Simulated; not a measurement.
# Squeezing and shearing random alloy of the zinc-blende GaP-GaAs line, x = 0.75 (64 atoms)

Aim: relax random alloy of the zinc-blende GaP-GaAs line, x = 0.75 (64 atoms), then change its volume and shape to read moduli from the stress.

Calculated with an electronic-structure code; Kohn-Sham DFT, PBE, PAW (set soft_2), plane waves.

## Step 1: Starting point

The cell holds 64 atoms: 32 Ga, 8 P and 24 As. Cell: a = 11.380 Å, b = 11.380 Å, c = 11.380 Å, α = 90.0°, β = 90.0°, γ = 90.0°. It derives from GaP and GaAs. Zinc-blende GaP-GaAs: 64 atoms, 24 of 32 P sites given to As at random, cell and internal coordinates interpolated linearly between the end members (Vegard's rule); not relaxed, displaced by a Gaussian of 0.02 Å. Lattice constants are starting values near those of PBE.

What the set-up can't give: Sampling is at Γ alone.

## Step 2: Single point at the start

The forces at the start show how far the geometry lies from a minimum of this functional.

The input, input.yaml:

```yaml
crystal:
  lattice:
    - [11.38, 0.0, 0.0]
    - [0.0, 11.38, 0.0]
    - [0.0, 0.0, 11.38]
  atoms:
    - { symbol: Ga, position: [0.00285, 0.99892, 0.99907] }
    - { symbol: P, position: [0.12311, 0.12652, 0.12096] }
    - { symbol: Ga, position: [0.00307, 0.24866, 0.25056] }
    - { symbol: As, position: [0.12456, 0.37757, 0.37138] }
    - { symbol: Ga, position: [0.24943, 0.99933, 0.25199] }
    - { symbol: As, position: [0.37307, 0.1247, 0.37346] }
    - { symbol: Ga, position: [0.25007, 0.25102, 0.99807] }
    - { symbol: P, position: [0.37701, 0.37658, 0.12588] }
    - { symbol: Ga, position: [0.00158, 0.9988, 0.49978] }
    - { symbol: P, position: [0.12336, 0.12453, 0.62593] }
    - { symbol: Ga, position: [0.99878, 0.2493, 0.74879] }
    - { symbol: As, position: [0.12351, 0.37382, 0.87498] }
    - { symbol: Ga, position: [0.24804, 0.00041, 0.75292] }
    - { symbol: P, position: [0.3763, 0.12466, 0.87344] }
    - { symbol: Ga, position: [0.24869, 0.25297, 0.50009] }
    - { symbol: As, position: [0.37388, 0.37534, 0.62869] }
    - { symbol: Ga, position: [0.00021, 0.50108, 0.00053] }
    - { symbol: As, position: [0.12438, 0.62299, 0.12439] }
    - { symbol: Ga, position: [0.99963, 0.75103, 0.25147] }
    - { symbol: P, position: [0.12664, 0.8755, 0.37656] }
    - { symbol: Ga, position: [0.24867, 0.5022, 0.2509] }
    - { symbol: As, position: [0.37448, 0.62586, 0.37487] }
    - { symbol: Ga, position: [0.25199, 0.75267, 0.00384] }
    - { symbol: As, position: [0.37255, 0.87246, 0.12411] }
    - { symbol: Ga, position: [0.00028, 0.50154, 0.50055] }
    - { symbol: As, position: [0.12145, 0.62446, 0.62646] }
    - { symbol: Ga, position: [0.0004, 0.75134, 0.74961] }
    - { symbol: As, position: [0.12465, 0.87533, 0.87572] }
    - { symbol: Ga, position: [0.25035, 0.50021, 0.74882] }
    - { symbol: P, position: [0.37566, 0.62521, 0.87699] }
    - { symbol: Ga, position: [0.25211, 0.75033, 0.49934] }
    - { symbol: As, position: [0.37388, 0.87574, 0.62514] }
    - { symbol: Ga, position: [0.4994, 8.0e-05, 0.99891] }
    - { symbol: As, position: [0.62623, 0.12421, 0.12715] }
    - { symbol: Ga, position: [0.50071, 0.25104, 0.24808] }
    - { symbol: As, position: [0.6253, 0.3763, 0.37332] }
    - { symbol: Ga, position: [0.74953, 6.0e-05, 0.24759] }
    - { symbol: As, position: [0.87555, 0.12649, 0.37349] }
    - { symbol: Ga, position: [0.75062, 0.24769, 0.99993] }
    - { symbol: As, position: [0.87216, 0.37697, 0.12572] }
    - { symbol: Ga, position: [0.49996, 0.99864, 0.50224] }
    - { symbol: As, position: [0.62846, 0.12173, 0.62717] }
    - { symbol: Ga, position: [0.50286, 0.25059, 0.74789] }
    - { symbol: As, position: [0.62652, 0.37468, 0.87394] }
    - { symbol: Ga, position: [0.74784, 0.00097, 0.75139] }
    - { symbol: As, position: [0.8739, 0.12591, 0.87299] }
    - { symbol: Ga, position: [0.75141, 0.25008, 0.49967] }
    - { symbol: As, position: [0.87482, 0.37653, 0.62632] }
    - { symbol: Ga, position: [0.50093, 0.50024, 0.00014] }
    - { symbol: P, position: [0.62609, 0.62541, 0.1262] }
    - { symbol: Ga, position: [0.49945, 0.74572, 0.25183] }
    - { symbol: P, position: [0.62884, 0.87578, 0.37482] }
    - { symbol: Ga, position: [0.74976, 0.49979, 0.25003] }
    - { symbol: As, position: [0.87303, 0.62409, 0.37325] }
    - { symbol: Ga, position: [0.75044, 0.74948, 0.00087] }
    - { symbol: As, position: [0.87469, 0.87673, 0.12538] }
    - { symbol: Ga, position: [0.50385, 0.49667, 0.49886] }
    - { symbol: As, position: [0.62658, 0.62944, 0.62456] }
    - { symbol: Ga, position: [0.50008, 0.7496, 0.75234] }
    - { symbol: As, position: [0.6245, 0.8762, 0.87444] }
    - { symbol: Ga, position: [0.74776, 0.50055, 0.75088] }
    - { symbol: As, position: [0.87727, 0.62481, 0.87392] }
    - { symbol: Ga, position: [0.75099, 0.75042, 0.50049] }
    - { symbol: As, position: [0.87487, 0.87704, 0.62565] }
kpoints:
  mp_grid: { grid: [1, 1, 1] }
hamiltonian:
  xc: pbe
scf:
  occupations: { method: fixed }
output:
  forces: true
```

Run with:

```
$ dft run input.yaml --threads 4 --pin off --max-ram 8192MiB --backend cpu --events-out ev --progress --plain --runs-dir out
```

Numbers of over 12 decimals in the logs are rounded to 6 here.

The log of the run:

```text
[...]
Pseudopotentials: kind: paw
Pseudopotential: Ga, paw, valence charge 13, recommended cutoff 420 eV (normal), Ga.paw
Pseudopotential: P, paw, valence charge 5, recommended cutoff 420 eV (normal), P.paw
Pseudopotential: As, paw, valence charge 15, recommended cutoff 420 eV (normal), As.paw
[... 5 lines on functional and potentials left out ...]
Crystal: 64 atoms, lattice volume = 1473.760 Å³
Basis set: ecut = 420 eV, 28671 PW (Γ), exchange–correlation on 160×160×160 points (8 copies of the dense FFT grid, shifted against one another)
Bands: 490, of which v1, the nominal top of the filled ones, is band 408 counted from 1 (407 counted from 0)
Symmetry: 1 space group operations
Space group: P1 (ITA 1), of the structure as read, at distance tolerance 1.1e-4 Å
k-points: 1
[... 7 lines on functional and potentials left out ...]
Initial density: superposition of atomic densities (neutral atoms: chi_scale 0, normalization atom), corrected by the library's trained network
Initial wavefunctions: pseudopotential atomic-orbital guess
[...]
SCF iter   1: F=—  HF=-243666.108594 eV  |F-HF|=—  |Δ(HF+E_count)|=         —  Δρ=1.91e-3  dr2=3.66e-2  ethr=1.77e-3  ⟨swp⟩=5.0  Hψ=1443  notcnv=0  defer=77
preconditioner: auto → Resta (q_TF=auto, 2.472 Å⁻¹)  ε∞=3.7  [insulator: Δε(μ)=0.444 eV  Ē_g=14.237 eV  n_scr=388 (ndim 8)  ℏωp=23.2 eV  f_vac=0.078  ε∞_Penn≈3.7]
[...]
SCF iter   8: F=—  HF=-243666.064740 eV  |F-HF|=—  |Δ(HF+E_count)|=   1.10e-6  Δρ=2.47e-6  dr2=1.18e-7  ethr=1.23e-11  ⟨swp⟩=4.0  Hψ=1718  notcnv=0
SCF iter   9: F=-243666.064740 eV  HF=-243666.064740 eV  |F-HF|=4.69e-9  |Δ(HF+E_count)|=   8.47e-9  Δρ=1.01e-6  dr2=1.04e-8  ethr=1.23e-11  ⟨swp⟩=4.0  Hψ=1704  notcnv=0
SCF 1 converged in 9 iterations: F = -243666.064740 eV  dr2 = 1.04e-8
[...]
SCF converged after 9 iterations
Free energy (F): -243666.064740 eV
Harris-Foulkes:  -243666.064740 eV  (|F-HF|=4.69e-9)
Internal energy: -243666.064740 eV  (E = F + TS)
E sigma→0 (E₀):  -243666.064740 eV
Fermi energy:    7.412757 eV
--- Per-component energies (eV) ---
[...]
Σ components = -243666.064740   (vs F -243666.064740, Δ=0.00e0)
--- Forces (eV/Å), atoms counted from 1 ---
  atom   1  Ga    -0.14996616     0.57255586     0.29541215
  atom   2  P      0.34532415    -0.17078158     0.35046946
  atom   3  Ga    -0.05855559    -0.10983887    -0.66348500
  atom   4  As     0.04958230    -0.14676683     0.46325427
[...]
atom  64  As     0.00926935    -0.08712055    -0.00870584
  max |Σ_I F_I| component: 2.65e-6 eV/Å
```

Wall time 23 s (4 threads of Arm Neoverse V1, shared host); peak memory 2.1 GiB.

Reading the cycles: dr2 is the Hartree energy of the density residual (eV), the measure of convergence; HF is the Harris–Foulkes estimate of the energy, which meets the free energy F at convergence.

The r.m.s. force at the start is 0.31 eV/Å.

## Step 3: Cell and atoms relaxed

The cell is relaxed with the atoms, since the starting lattice needn't suit this functional.

The input, input.yaml:

```yaml
crystal:
  lattice:
    - [11.38, 0.0, 0.0]
    - [0.0, 11.38, 0.0]
    - [0.0, 0.0, 11.38]
  atoms:
    [... the 64 atom lines of step 2 ...]
kpoints:
  mp_grid: { grid: [1, 1, 1] }
hamiltonian:
  xc: pbe
scf:
  occupations: { method: fixed }
output:
  forces: true
relax:
  f_tol: 0.05
  max_steps: 150
  cell: {}
```

The log of the run:

```text
[...]
Crystal: 64 atoms, lattice volume = 1473.760 Å³
Basis set: ecut = 420 eV, 28671 PW (Γ), exchange–correlation on 160×160×160 points (8 copies of the dense FFT grid, shifted against one another)
Bands: 490, of which v1, the nominal top of the filled ones, is band 408 counted from 1 (407 counted from 0)
Symmetry: 1 space group operations
[...]
k-points: 1
[...]
SCF iter   1: F=—  HF=-243666.108596 eV  |F-HF|=—  |Δ(HF+E_count)|=         —  Δρ=1.91e-3  dr2=3.66e-2  ethr=1.77e-3  ⟨swp⟩=5.0  Hψ=1443  notcnv=0  defer=77
[...]
SCF iter   9: F=-243666.064740 eV  HF=-243666.064740 eV  |F-HF|=4.45e-9  |Δ(HF+E_count)|=   8.53e-9  Δρ=1.01e-6  dr2=1.04e-8  ethr=1.23e-11  ⟨swp⟩=4.0  Hψ=1704  notcnv=0
SCF 1 converged in 9 iterations: F = -243666.064740 eV  dr2 = 1.04e-8
[...]
relax step   1: F+E_penalty+E_count = -243666.06473965 eV  Δ(F+E_penalty+E_count) = +0.000e0 eV  max|allowed force component| = 8.300e-1 eV/Å  Δτ_max = 0.0000 Å  P = +0.095 GPa  Ω = 1473.760 Å³  (9 SCF iters, dr2 threshold 1.00e-7 eV, accepted)
[...]
relax step   2: F+E_penalty+E_count = -243666.89994792 eV  Δ(F+E_penalty+E_count) = -8.352e-1 eV  max|allowed force component| = 2.053e-1 eV/Å  Δτ_max = 0.1027 Å  P = -0.040 GPa  Ω = 1472.728 Å³  energy of the carried Pulay correction = +2.282e-4 eV  (7 SCF iters, dr2 threshold 6.40e-6 eV, accepted)
[...]
relax step   3: F+E_penalty+E_count = -243666.93807070 eV  Δ(F+E_penalty+E_count) = -3.812e-2 eV  max|allowed force component| = 1.221e-2 eV/Å  Δτ_max = 0.0356 Å  P = -0.002 GPa  Ω = 1471.787 Å³  energy of the carried Pulay correction = +4.363e-4 eV  (6 SCF iters, dr2 threshold 2.63e-6 eV, accepted)
[...]
relax step   4: F+E_penalty+E_count = -243666.93807236 eV  Δ(F+E_penalty+E_count) = -1.662e-6 eV  max|allowed force component| = 1.217e-2 eV/Å  Δτ_max = 0.0000 Å  P = -0.003 GPa  Ω = 1471.787 Å³  stress off target by 8.07e-3 GPa  SCF on the basis re-selected at this cell (its energy is not comparable with the rows above)  (6 SCF iters)
basis re-selected at this cell: Δ(F+E_penalty+E_count) = -1.662e-6 eV, ΔP = -0.000 GPa vs the last step (what re-selecting the basis moved, of the pressure what is left beyond the Pulay correction that the steps carried, after the strain that the cell walked since its last selection, [...]
SCF converged after 6 iterations
Free energy (F): -243666.938072 eV
[...]
Internal energy: -243666.938072 eV  (E = F + TS)
E sigma→0 (E₀):  -243666.938072 eV
Fermi energy:    7.416447 eV
[...]
--- Forces (eV/Å), atoms counted from 1 ---
  atom   1  Ga    -0.00250767    -0.00355710    -0.00160044
  atom   2  P     -0.00225557     0.00435918     0.00507138
  atom   3  Ga     0.00276749    -0.00204045     0.00041558
  atom   4  As    -0.00227447     0.00249237     0.00086142
  atom   5  Ga     0.00132102     0.00714995     0.00168946
  atom   6  As    -0.00162095    -0.00367224     0.00272375
  atom   7  Ga     0.00609675    -0.00498394     0.00168871
  atom   8  P      0.00194021     0.00449343     0.00460488
  atom   9  Ga     0.00286419     0.00256423    -0.01216739
  atom  10  P      0.00791496    -0.00080368    -0.00065320
  atom  11  Ga     0.00256081    -0.00411307    -0.00195761
  atom  12  As    -0.00449703     0.00559724    -0.00121995
  atom  13  Ga    -0.00355279    -0.00121667    -0.00361403
  atom  14  P      0.00105522     0.00718267     0.00117396
[...]
atom  63  Ga    -0.00568148     0.00704996    -0.01097790
  atom  64  As    -0.00007240    -0.00237263    -0.00074404
  max |Σ_I F_I| component: 1.40e-6 eV/Å
--- Stress (GPa, compression-positive) ---
        0.003958      -0.000028       0.004659
       -0.000028      -0.007075       0.001151
        0.004659       0.001151      -0.004918
  P = ⅓ Tr σ = -0.0027 GPa (-0.027 kbar)
--- Relaxed structure (3 steps of the walk, 3 accepted, 1 SCFs on fresh bases) ---
  F+E_penalty+E_count = -243666.93807236 eV   max|allowed force component| = 1.217e-2 eV/Å   (the final SCF, on the basis selected at the relaxed cell)
  cell:  # Å, volume = 1471.7868 Å³
    - [11.374671, -0.000122745, -0.000705427]
    - [-0.000122745, 11.375805, -0.000163581]
    - [-0.000705427, -0.000163581, 11.374280]
  atoms:
    - { symbol: Ga, position: [0.00391065, 1.003070, 1.003832] }
    - { symbol: P, position: [0.127562, 0.125004, 0.125029] }
    - { symbol: Ga, position: [0.00335461, 0.246526, 0.246377] }
    - { symbol: As, position: [0.126455, 0.373187, 0.373848] }
[...]
- { symbol: As, position: [0.876193, 0.876229, 0.623123] }
```

Elapsed: 82 s, on 4 threads; peak memory 2.1 GiB; 5.3 min of CPU time.

The relaxation converged after 3 steps, with a largest force component of 0.012 eV/Å.

(Continued in part 2 of 3.)

[Logs are printed without paths, hosts, clocks, repeated set-up lines and the standing remarks that a program may print on its own settings, such as how far it seeks lower states.]

[Hosts, paths, dates, database ids (printed as entryN), source tags and the programs' standing remarks are cut or masked in the printed files.]
